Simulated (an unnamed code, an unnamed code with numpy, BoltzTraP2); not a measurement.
## MgGeSe2 (invented, alpha-NaFeO2 type): Seebeck coefficient, 300 K against p-type doping, fitted and tested on a withheld row

System: MgGeSe2 (invented, alpha-NaFeO2 type), 1 Mg, 1 Ge and 2 Se in the cell, space group R-3m. Cell as run: a = 6.759, b = 6.759, c = 6.759 Å, angles 33.8, 33.8, 33.8°, 4 atoms. From the study “Carriers in MgGeSe2 (invented, alpha-NaFeO2 type)”.

Method: DFT PBEsol, scalar-relativistic, plane waves, PAW (unnamed code). Settings shared by all rows: cutoff 420 eV. At 300 K and 1e18 cm⁻³ the electrons give a Lorenz number of 2.33e-8 V²/K², against 1.86e-8 for one parabolic band: non-parabolic or further bands raise it, and so does an edge that the interpolation resolves poorly, so the value is rough. Semilocal functionals usually give gaps that are too small, and light masses that are too light along with them. Spin–orbit coupling is left out, which can shift and split bands of the heavier elements. The structure was built on a prototype and is not known to exist; its stability against other structures was not tested.

Boltzmann transport in rigid bands with a constant relaxation time, without phonon drag. Mean of the diagonal.

Results; the value marked ? is withheld:

```csv
p-type doping (cm⁻³),"Seebeck coefficient, 300 K (μV/K)"
1.000e17,699.0
1.000e18,500.6
3.000e18,?
1.000e19,301.8
3.000e19,207.2
1.000e20,110.3
3.000e20,52.3
1.000e21,58.4
```

Q: Fit the rows given and predict the Seebeck coefficient, 300 K at p-type doping = 3.000e18 cm⁻³.

**Law.** For a non-degenerate semiconductor the Seebeck coefficient moves by (k/e) ln 10 = 198 μV/K for each decade of carriers, a straight line in log10 n. Only rows with |S| over 200 μV/K (a picked bound, near the onset of degeneracy) and past any maximum of |S| are used. In symbols, S = c0 + c1 log10 n, with Seebeck coefficient, 300 K in μV/K.

**Fit.** Least squares on 4 rows: the means are 18.3693 for log10 n and 427.15 for the value; the sums about the means are Sxx = 3.63615 and Sxy = -722.066. So c1 = Sxy/Sxx = -198.58 and c0 = 427.15 − c1 × 18.3693 = 4074.92.

```
p-type doping (cm⁻³)  log10 n  computed     fit  computed − fit
            1.000e17       17     699.0  699.06           -0.06
            1.000e18       18     500.6  500.48            0.12
            1.000e19       19     301.8  301.90           -0.10
            3.000e19   19.477     207.2  207.18            0.02
```

The slope is -199 μV/K a decade, 100 % of the non-degenerate 198.

**Prediction.** At p-type doping = 3.000e18 cm⁻³, log10 n = 18.477, so the law predicts 405.76 μV/K. The computed value is 405.8 μV/K, within one unit of its last digit of the prediction. The row lies between fitted rows, so this is an interpolation. The miss is of the size of the rounding of the printed values.

Wall times in the study that this comes from, which may hold more runs than are used here (unnamed code, PBEsol, MgGeSe2, 4 atoms, cutoff 420 eV), all on 2 threads of Arm Neoverse V2, shared host:

| run | k-mesh | dense mesh | runs | wall time |
| --- | --- | --- | --- | --- |
| SCF | 6×6×6 | – | 1 | 2.5 s |
| cell relaxation | 9×9×9 | – | 2 | 12 to 39 s each |
| SCF, dense-mesh levels and bands, from a saved state | 9×9×9 | 18×18×18 | 1 | 30 s |
| SCF and states at listed k-points, from a saved state | 9×9×9 | – | 3 | 5.8 to 15 s each |

[Launcher and loader lines and one remark on files are left out of these logs.]

[Logs are printed without paths, hosts, clocks, repeated set-up lines and the standing remarks that a program may print on its own settings, such as how far it seeks lower states.]

[Hosts, paths, dates, database ids (printed as entryN), source tags and the programs' standing remarks are cut or masked in the printed files.]
